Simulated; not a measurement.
Records of electronic-structure calculations.

Pt(100) / 4.5 Å / 3 layers Fe(100) / 4.5 Å / Pt(100): current against voltage. The cell holds 29 atoms: 26 Pt and 3 Fe. Cell: a = 2.773 Å, b = 2.773 Å, c = 73.124 Å, α = 90.0°, β = 90.0°, γ = 90.0°. It derives from Pt and Fe. Regions: left lead, 13 atoms (13 Pt); right lead, 13 atoms (13 Pt); film, 3 atoms (3 Fe). Vacuum lies along c. The calculation used plane-wave DFT, PBE, PAW files, collinear spin; density and current solved under bias between two reservoirs (Landauer), atoms on ideal sites, with cutoff 420 eV, 7×7×1 k-mesh, Fermi-Dirac occupations, smearing width 0.1 eV, lead face Pt(100), film Fe(100), film layers 3, gap left 4.5 Å, gap right 4.5 Å, starting moments on Fe, summing to 9 μB in one of its runs. The conductance at 0 V, with the probe is 7.0e13 S/m². The current density at 0.5 V, with the probe is 3.76e13 A/m². The voltage drop at 0.5 V, with the probe is 0.490 V. It took 2 runs, 80 min in all on 4 threads of Arm Neoverse V2, shared host (the runs of this entry). With the voltage probe the junction passes 3.8e13 A/m² at 0.5 V and has a conductance of 7.0e13 S/m² at 0 V. With 0.069 G0 per surface cell the junction lies between tunnelling and contact. The run is spin-polarised, with a total moment of 8.68 μB a cell (absolute 8.99). The program's warnings: xc potential rough in thin density. On every other k-point the current with the probe differs by up to 7.5 % (at 0.5 V), a sign, though no proof, that the mesh serves. Spin-orbit coupling is left out, which matters for Pt. One magnetic start was tried, and the two spins conduct in parallel without mixing.

[Hosts, paths, dates, database ids (printed as entryN), source tags and the programs' standing remarks are cut or masked in the printed files.]
